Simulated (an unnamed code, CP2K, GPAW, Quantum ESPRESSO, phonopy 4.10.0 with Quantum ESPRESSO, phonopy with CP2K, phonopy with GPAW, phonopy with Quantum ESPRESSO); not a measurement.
# SbP (F-43m): zone-centre modes from displaced atoms

Wanted: relaxed cell and Γ modes of SbP (F-43m), from more than one program.

Program: Quantum ESPRESSO 7.5. Level of theory: DFT PBE, scalar-relativistic, plane waves, PseudoDojo norm-conserving pseudopotentials (first level). Results are calculated unless marked as measured.

The structure was built from a prototype and need not be the compound's stable phase.

**1. Set-up**

It takes space group F-43m (No. 216, cubic). The conventional cell has a = 5.970 Å, b = 5.970 Å, c = 5.970 Å, α = 90.00°, β = 90.00°, γ = 90.00°. Nearest to Sb lie 4 P at 2.58 Å. P has 4 Sb at 2.58 Å nearest. Farther neighbours are not listed.

Structure file:

```cif
data_structure
_symmetry_space_group_name_H-M 'F-43m'
_symmetry_Int_Tables_number 216
_cell_length_a 5.9698
_cell_length_b 5.9698
_cell_length_c 5.9698
_cell_angle_alpha 90.000
_cell_angle_beta 90.000
_cell_angle_gamma 90.000
_cell_volume 212.75
loop_
_atom_site_label
_atom_site_type_symbol
_atom_site_symmetry_multiplicity
_atom_site_Wyckoff_symbol
_atom_site_fract_x
_atom_site_fract_y
_atom_site_fract_z
_atom_site_occupancy
Sb1 Sb 4 a 0.00000 0.00000 0.00000 1
P1 P 4 d 0.25000 0.25000 0.75000 1
```

**2. A probe with smearing**

A cheap run with smearing and empty bands tells whether the crystal has a gap, which sets the smearing width and the k meshes later on.

This step: DFT PBE, scalar-relativistic, plane waves, PAW; PAW set soft_1 (unnamed code).

The input, input.yaml:

```yaml
crystal:
  lattice:
    - [0.0, 2.9849, 2.9849]
    - [2.9849, 0.0, 2.9849]
    - [2.9849, 2.9849, 0.0]
  atoms:
    - { symbol: Sb, position: [0.0, 0.0, 0.0] }
    - { symbol: P, position: [0.25, 0.25, 0.25] }
kpoints:
  mp_grid: { grid: [6, 6, 6] }
hamiltonian:
  xc: pbe
  pseudopotentials: { kind: paw, paw: { folder: soft_1 } }
scf:
  occupations: { method: gaussian, width: 0.1 }
output:
  forces: true
  stress: true
  eigenvalues: true
```

The run is started by

```
> dft run input.yaml --threads 2 --pin off --max-ram 5120MiB --backend cpu --events-out ev --progress --plain --runs-dir out
```

Numbers of over 12 decimals in the logs are rounded to 6 here.

What it wrote:

```text
Engine: dft, aarch64-unknown-linux-gnu
Pseudopotentials: kind: paw
Pseudopotential: Sb, paw, valence charge 15, recommended cutoff 420 eV (normal), soft_1/Sb.paw
Pseudopotential: P, paw, valence charge 5, recommended cutoff 420 eV (normal), soft_1/P.paw
Functional definition: PBE
  parameter kappa = 0.804
  parameter beta = 0.066725
  exchange = pbe_x(kappa = kappa, mu = beta*pi^2/3)
  correlation = pbe_c(beta = beta)
Crystal: 2 atoms, lattice volume = 53.189 Å³
Basis set: ecut = 420 eV, 1037 PW (Γ), exchange–correlation on 60×60×60 points (8 copies of the dense FFT grid, shifted against one another)
Bands: 14, of which v1, the nominal top of the filled ones, is band 10 counted from 1 (9 counted from 0)
Symmetry: 24 space group operations
Space group: F-43m (ITA 216), of the structure as read, at distance tolerance 3.8e-5 Å
k-points: 16 of 216 (time reversal used)
[...]
E_aug_tail   = 0.000134  (compensation charges beyond the density's cutoff)
  E_ewald      = -1527.457885
  E_smearing   = -0.010857  (= −TS)
  E_closure    = -0.000000  (closes the sum)
  Σ components = -7239.061126   (vs F -7239.061126, Δ=0.00e0)
--- Forces (eV/Å), atoms counted from 1 ---
  atom   1  Sb    -0.00000000     0.00000000    -0.00000000
  atom   2  P      0.00000000    -0.00000000    -0.00000000
  max |Σ_I F_I| component: 3.33e-16 eV/Å
--- Stress (GPa, compression-positive) ---
       10.629289      -0.000000      -0.000000
       -0.000000      10.629289       0.000000
       -0.000000       0.000000      10.629289
  P = ⅓ Tr σ = 10.6293 GPa (106.293 kbar)
--- Band table (eV; the first three rows and the last of 16) ---
  k-point 0: bands = [... 6 lower, 4.4772, 5.8881, 5.8881, 5.8881, 8.8552, 8.8552, 8.8552, 13.3716]
  k-point 1: bands = [... 6 lower, 2.6443, 5.5484, 5.5484, 6.5077, 9.3501, 9.3501, 9.6544, 14.4545]
  k-point 2: bands = [... 6 lower, 0.4057, 5.0668, 5.0668, 6.2602, 9.9210, 9.9210, 11.8461, 14.6721]
  k-point 15: bands = [... 6 lower, -1.8220, 3.2556, 3.3040, 8.8542, 8.8722, 11.9003, 12.3547, 15.0896]
[key lines of the parts left out:]
SCF converged after 6 iterations
Free energy (F): -7239.061126 eV
Fermi energy:    8.715748 eV
```

It took 1.1 s on 2 threads of Arm Neoverse V2, shared host; peak memory 0.27 GiB; 1.5 s of CPU time.

Worked out from the results:

```yaml
pressure: 10.63 GPa
volume_per_atom: 26.59 Å³
gap_on_the_k_mesh: 0 eV
```

No gap opens on this mesh, so smearing is kept; the start stands at 11 GPa.

**3. Relaxing the cell, Quantum ESPRESSO PBE**

A level has its own equilibrium cell, which is sought here; levels that aren't relaxed below take the first one's cell. Plane waves with PseudoDojo NC potentials: the basis doesn't move with the atoms and converges with the cutoff.

This step: DFT PBE, scalar-relativistic, plane waves, PseudoDojo norm-conserving pseudopotentials (Quantum ESPRESSO 7.5).

The input, relax.py:

```python
import os
import numpy as np
from ase.io import read, write
from ase.calculators.espresso import Espresso, EspressoProfile
from ase.constraints import FixSymmetry
from ase.optimize import BFGS
from ase.filters import FrechetCellFilter

def calculator(label):
    return Espresso(profile=EspressoProfile(command='mpirun -n 2 pw.x -nk 2', pseudo_dir=os.path.abspath('pseudo')), directory=label,
                    pseudopotentials={'Sb': 'Sb.upf', 'P': 'P.upf'}, kpts=(12, 12, 12),
                    input_data=dict(ecutwfc=84.0, ecutrho=336.0, occupations='smearing', smearing='fd', degauss=0.00735, conv_thr=1e-10,
                                    mixing_beta=0.7, electron_maxstep=200, tprnfor=True, tstress=True))

atoms = read('POSCAR')
atoms.set_constraint(FixSymmetry(atoms, symprec=1e-3))
atoms.calc = calculator('relax')
opt = BFGS(FrechetCellFilter(atoms), trajectory='relax.traj')
if not opt.run(fmax=0.002, steps=80):
    raise RuntimeError('relaxation not converged')
print('cell', atoms.cell.cellpar().round(4), 'volume per atom', round(atoms.get_volume() / len(atoms), 4))
```

The input, POSCAR:

```
Sb P 
 1.0000000000000000
     0.0000000000000000    2.9849000000000001    2.9849000000000001
     2.9849000000000001    0.0000000000000000    2.9849000000000001
     2.9849000000000001    2.9849000000000001    0.0000000000000000
 Sb  P  
   1   1
Direct
  0.0000000000000000  0.0000000000000000 -0.0000000000000000
  0.2500000000000000  0.2500000000000000  0.2500000000000000
```

The run is started by

```
> python relax.py
```

What it wrote:

```text
[clock times left out]
Step          Energy          fmax
BFGS:    0    -2662.338249        1.550970
BFGS:    1    -2662.429729        1.202020
BFGS:    2    -2662.580288        0.146194
BFGS:    3    -2662.582889        0.015989
BFGS:    4    -2662.582926        0.000202
cell [ 4.4607  4.4607  4.4607 60.     60.     60.    ] volume per atom 31.3814
```

Relaxation path:

```tsv
step	energy less that of the first step (eV)	volume (Å³)
1	0.0000	53.19
2	-0.0915	54.99
3	-0.2420	61.66
4	-0.2446	62.64
5	-0.2447	62.76
```

```tsv
conventional cell, symmetrised	before	after	change
a (Å)	5.970	6.308	+5.7 %
b (Å)	5.970	6.308	+5.7 %
c (Å)	5.970	6.308	+5.7 %
volume (Å³/atom)	26.59	31.38	+18.0 %
```

Final coordinates:

```cif
data_structure
_symmetry_space_group_name_H-M 'P 1'
_symmetry_Int_Tables_number 1
_cell_length_a 4.4607
_cell_length_b 4.4607
_cell_length_c 4.4607
_cell_angle_alpha 60.000
_cell_angle_beta 60.000
_cell_angle_gamma 60.000
_cell_volume 62.76
loop_
_atom_site_label
_atom_site_type_symbol
_atom_site_fract_x
_atom_site_fract_y
_atom_site_fract_z
_atom_site_occupancy
Sb1 Sb 0.00000 0.00000 0.00000 1
P2 P 0.25000 0.25000 0.25000 1
```

Worked out from the results:

- volume per atom: 31.38 Å³

The cutoff is raised for this step, since the stress converges more slowly than the forces and a low one would shrink the cell.

**4. Forces on displaced atoms, Quantum ESPRESSO PBE (own cell)**

At the zone centre all cells move alike, so single atoms of the unit cell are moved, by 0.02 Å along the few directions that symmetry leaves unlike.

The input, forces.py:

```python
import os
import numpy as np
from ase.io import read, write
from ase.calculators.espresso import Espresso, EspressoProfile
from glob import glob

def calculator(label):
    return Espresso(profile=EspressoProfile(command='mpirun -n 2 pw.x -nk 2', pseudo_dir=os.path.abspath('pseudo')), directory=label,
                    pseudopotentials={'Sb': 'Sb.upf', 'P': 'P.upf'}, kpts=(12, 12, 12),
                    input_data=dict(ecutwfc=72.0, ecutrho=288.0, occupations='smearing', smearing='fd', degauss=0.00735, conv_thr=1e-10,
                                    mixing_beta=0.7, electron_maxstep=200, tprnfor=True, tstress=False))

forces = []
for name in sorted(glob('POSCAR-*')):
    atoms = read(name, format='vasp')
    atoms.calc = calculator(name.replace('POSCAR', 'disp'))
    forces.append(atoms.get_forces())
    print(name, 'energy', round(atoms.get_potential_energy(), 6), 'eV  largest force', round(float(abs(forces[-1]).max()), 5), 'eV/A', flush=True)
np.save('forces.npy', np.array(forces))
```

The input, POSCAR:

```
Sb P 
 1.0000000000000000
     0.0000000000000000    3.1542121999999999    3.1542121999999986
     3.1542122000000008    0.0000000000000000    3.1542122000000012
     3.1542122000000008    3.1542122000000026    0.0000000000000000
 Sb  P  
   1   1
Direct
  0.0000000000000000  0.0000000000000000  0.0000000000000000
  0.2500000000000001  0.2500000000000000  0.2500000000000000
```

The input, displace.py:

```python
import phonopy
from phonopy.interface.calculator import read_crystal_structure, write_supercells_with_displacements

cell, info = read_crystal_structure('POSCAR', interface_mode='vasp')
ph = phonopy.Phonopy(cell, supercell_matrix=[1, 1, 1], primitive_matrix='P')
ph.generate_displacements(distance=0.02)
write_supercells_with_displacements('vasp', ph.supercell, ph.supercells_with_displacements)
ph.save('phonopy_disp.yaml')
print(len(ph.supercells_with_displacements), 'displaced supercells of', len(ph.supercell), 'atoms')
```

The run is started by

```
> python displace.py
> python forces.py
```

What it wrote:

```text
POSCAR-001 energy -2662.564611 eV  largest force 0.06056 eV/A
POSCAR-002 energy -2662.564611 eV  largest force 0.06054 eV/A
```

The largest force component is 0.061 eV/Å.

**5. Force constants by phonopy, Quantum ESPRESSO PBE (own cell)**

Forces over shifts give the constants, symmetry fills in the rest, and the drift of the forces is removed so that the acoustic modes vanish at Γ.

The input, phonons.py:

```python
import numpy as np
import phonopy

ph = phonopy.load('phonopy_disp.yaml', produce_fc=False, is_nac=False)
f = np.load('forces.npy')
ph.forces = f - f.mean(axis=1, keepdims=True)
ph.produce_force_constants()
ph.symmetrize_force_constants()
ph.run_qpoints([[0, 0, 0]])
print('THz', np.round(ph.qpoints.frequencies[0], 3))
ph.set_irreps([0, 0, 0], degeneracy_tolerance=0.05)
ph.show_irreps()
```

The run is started by

```
> python phonons.py
```

What it wrote:

```text
THz [-0.   -0.    0.    6.51  6.51  6.51]

-------------------------------
  Irreducible representations
-------------------------------
q-point: [0. 0. 0.]
Point group: -43m
Point group at q-point: -43m

Original rotation matrices:

     1         2         3         4         5         6
 --------  --------  --------  --------  --------  --------
  1  0  0   0  1  0   0  0  1  -1 -1 -1  -1 -1 -1   1  0  0
  0  1  0   0  0  1  -1 -1 -1   1  0  0   0  0  1  -1 -1 -1
  0  0  1  -1 -1 -1   1  0  0   0  1  0   0  1  0   0  0  1

     7         8         9        10        11        12
 --------  --------  --------  --------  --------  --------
  0  1  0   0  0  1  -1 -1 -1   1  0  0   0  1  0   0  0  1
  1  0  0   0  1  0   1  0  0   0  1  0   0  0  1  -1 -1 -1
 -1 -1 -1   1  0  0   0  0  1  -1 -1 -1   1  0  0   0  1  0

    13        14        15        16        17        18
 --------  --------  --------  --------  --------  --------
  1  0  0   0  1  0   0  0  1  -1 -1 -1   0  1  0   0  0  1
 -1 -1 -1   1  0  0   0  1  0   0  0  1  -1 -1 -1   1  0  0
  0  1  0   0  0  1  -1 -1 -1   1  0  0   0  0  1  -1 -1 -1

    19        20        21        22        23        24
 --------  --------  --------  --------  --------  --------
 -1 -1 -1   1  0  0   0  0  1  -1 -1 -1   1  0  0   0  1  0
  0  1  0   0  0  1   1  0  0   0  1  0   0  0  1  -1 -1 -1
  1  0  0   0  1  0   0  1  0   0  0  1  -1 -1 -1   1  0  0

Transformation matrix:

 0.000  0.500  0.500
-0.500 -0.500  0.000
 0.500  0.000  0.500

Rotation matrices after transformation matrix:

     E        S4        C2        S4        C2        sgd
 --------  --------  --------  --------  --------  --------
  1  0  0   0  1  0  -1  0  0   0 -1  0   1  0  0   0  1  0
  0  1  0  -1  0  0   0 -1  0   1  0  0   0 -1  0   1  0  0
  0  0  1   0  0 -1   0  0  1   0  0 -1   0  0 -1   0  0  1

    C2        sgd       C3        sgd       C3        S4
 --------  --------  --------  --------  --------  --------
 -1  0  0   0 -1  0   0  0  1   0  0 -1   0  0  1   0  0 -1
  0  1  0  -1  0  0   1  0  0   0  1  0  -1  0  0   0 -1  0
  0  0 -1   0  0  1   0  1  0  -1  0  0   0 -1  0   1  0  0

    C3        sgd       C3        S4        C3        S4
 --------  --------  --------  --------  --------  --------
  0  0 -1   0  0  1   0  0 -1   0  0  1   0  1  0  -1  0  0
  1  0  0   0  1  0  -1  0  0   0 -1  0   0  0  1   0  0 -1
  0 -1  0   1  0  0   0  1  0  -1  0  0   1  0  0   0  1  0

    C3        sgd       C3        sgd       C3        S4
 --------  --------  --------  --------  --------  --------
  0 -1  0   1  0  0   0 -1  0   1  0  0   0  1  0  -1  0  0
  0  0  1   0  0 -1   0  0 -1   0  0  1   0  0 -1   0  0  1
 -1  0  0   0 -1  0   1  0  0   0  1  0  -1  0  0   0 -1  0

Character table:

  1 (  -0.000): T2
    ( 3,   0.0) ( 1, 180.0) ( 1, 180.0) ( 1, 180.0) ( 1, 180.0) ( 1,   0.0)
    ( 1, 180.0) ( 1,   0.0) ( 0,   0.0) ( 1,   0.0) ( 0,   0.0) ( 1, 180.0)
    ( 0,   0.0) ( 1,   0.0) ( 0,   0.0) ( 1, 180.0) ( 0,   0.0) ( 1, 180.0)
    ( 0,   0.0) ( 1,   0.0) ( 0,   0.0) ( 1,   0.0) ( 0,   0.0) ( 1, 180.0)

  4 (   6.510): T2
    ( 3,   0.0) ( 1, 180.0) ( 1, 180.0) ( 1, 180.0) ( 1, 180.0) ( 1,   0.0)
    ( 1, 180.0) ( 1,   0.0) ( 0,   0.0) ( 1,   0.0) ( 0,   0.0) ( 1, 180.0)
    ( 0,   0.0) ( 1,   0.0) ( 0,   0.0) ( 1, 180.0) ( 0,   0.0) ( 1, 180.0)
    ( 0,   0.0) ( 1,   0.0) ( 0,   0.0) ( 1,   0.0) ( 0,   0.0) ( 1, 180.0)
```

Worked out from the results:

```yaml
highest_optical_zone_centre_mode_no_lo_to_term: 217.2 cm⁻¹
lowest_optical_zone_centre_mode: 217.2 cm⁻¹
```

No LO-TO term; unit eigenvectors of the mass-weighted matrix. Modes at Γ, with each element's share of the kinetic energy:

```tsv
mode	frequency (cm⁻¹)	symmetry	Sb %	P %
1	0.0	T2	80	20
2	0.0	T2	80	20
3	0.0	T2	80	20
4	217.2	T2	20	80
5	217.2	T2	20	80
6	217.2	T2	20	80
```

Displacements in mode 6 (217.2 cm⁻¹), the largest set to 1:
```
Sb1  0.00 -0.25  0.10
P2   0.00  1.00 -0.38
```

The lowest optical mode at Γ lies at 217 cm⁻¹.

**6. The level's own cell, GPAW PBE**

A level has its own equilibrium cell, which is sought here; levels that aren't relaxed below take the first one's cell. Plane waves don't move with the atoms and converge with the cutoff; the PAW setups add fixed atomic parts.

This step: DFT PBE, scalar-relativistic, plane waves, GPAW PAW setups (GPAW 26.7.0).

The input, relax.py:

```python
import os
import numpy as np
from ase.io import read, write
from gpaw import GPAW, PW, FermiDirac
from ase.constraints import FixSymmetry
from ase.optimize import BFGS
from ase.filters import FrechetCellFilter

def calculator(label):
    return GPAW(mode=PW(650), xc='PBE', kpts={'size': (12, 12, 12), 'gamma': True}, occupations=FermiDirac(0.1),
                convergence={'forces': 1e-4, 'density': 1e-7}, maxiter=200, txt=label + '.txt')

atoms = read('POSCAR')
atoms.set_constraint(FixSymmetry(atoms, symprec=1e-3))
atoms.calc = calculator('relax')
opt = BFGS(FrechetCellFilter(atoms), trajectory='relax.traj')
if not opt.run(fmax=0.002, steps=80):
    raise RuntimeError('relaxation not converged')
print('cell', atoms.cell.cellpar().round(4), 'volume per atom', round(atoms.get_volume() / len(atoms), 4))
```

POSCAR is that of step 4.

The run is started by

```
> mpirun -n 2 gpaw python relax.py
```

What it wrote:

```text
[clock times left out]
Step          Energy          fmax
BFGS:    0       -8.907717        0.035952
BFGS:    1       -8.907764        0.029794
BFGS:    2       -8.907859        0.000125
cell [ 4.454  4.454  4.454 60.    60.    60.   ] volume per atom 31.2406
cell [ 4.454  4.454  4.454 60.    60.    60.   ] volume per atom 31.2406
```

Step by step:

```tsv
step	energy less that of the first step (eV)	volume (Å³)
1	0.0000	62.76
2	0.0000	62.71
3	-0.0001	62.48
```

```tsv
conventional cell, symmetrised	before	after	change
a (Å)	6.308	6.299	-0.1 %
b (Å)	6.308	6.299	-0.1 %
c (Å)	6.308	6.299	-0.1 %
volume (Å³/atom)	31.38	31.24	-0.4 %
```

The relaxed structure:

```
Sb P
1.0
     0.00000    3.14949    3.14949
     3.14949    0.00000    3.14949
     3.14949    3.14949    0.00000
Sb P
1 1
Direct
  0.00000 0.00000 0.00000
  0.25000 0.25000 0.25000
```

Worked out from the results:

```yaml
volume_per_atom: 31.24 Å³
```

Its volume is 0.4 % below that of the first level. The cutoff is raised for this step, since the stress converges more slowly than the forces and a low one would shrink the cell.

**7. Forces on displaced atoms, GPAW PBE (own cell)**

The input, forces.py:

```python
import os
import numpy as np
from ase.io import read, write
from gpaw import GPAW, PW, FermiDirac
from glob import glob
from ase.parallel import parprint, world

def calculator(label):
    return GPAW(mode=PW(600), xc='PBE', kpts={'size': (12, 12, 12), 'gamma': True}, occupations=FermiDirac(0.1),
                convergence={'forces': 1e-4, 'density': 1e-7}, maxiter=200, txt=label + '.txt')

forces = []
for name in sorted(glob('POSCAR-*')):
    atoms = read(name, format='vasp')
    atoms.calc = calculator(name.replace('POSCAR', 'disp'))
    forces.append(atoms.get_forces())
    parprint(name, 'energy', round(atoms.get_potential_energy(), 6), 'eV  largest force', round(float(abs(forces[-1]).max()), 5), 'eV/A', flush=True)
if world.rank == 0:
    np.save('forces.npy', np.array(forces))
```

The input, POSCAR:

```
Sb P 
 1.0000000000000000
     0.0000000000000000    3.1494870999999991    3.1494870999999995
     3.1494870999999991    0.0000000000000000    3.1494871000000004
     3.1494870999999991    3.1494871000000004    0.0000000000000000
 Sb  P  
   1   1
Direct
  0.0000000000000000 -0.0000000000000000  0.0000000000000000
  0.2500000000000001  0.2500000000000000  0.2500000000000000
```

displace.py is that of step 4.

The run is started by

```
> python displace.py
> mpirun -n 2 gpaw python forces.py
```

What it wrote:

```text
POSCAR-001 energy -8.890393 eV  largest force 0.06041 eV/A
POSCAR-002 energy -8.890393 eV  largest force 0.06041 eV/A
```

Numbers from this step:

```yaml
net_force_left_over_by_displaced_cell: 0, 0 eV/Å
```

The largest force component is 0.060 eV/Å.

(Continued in part 2 of 2.)

[Host names and launcher messages were left out of these logs when they were recorded.]

[Logs are printed without paths, hosts, clocks, repeated set-up lines and the standing remarks that a program may print on its own settings, such as how far it seeks lower states.]

[Hosts, paths, dates, database ids (printed as entryN), source tags and the programs' standing remarks are cut or masked in the printed files.]
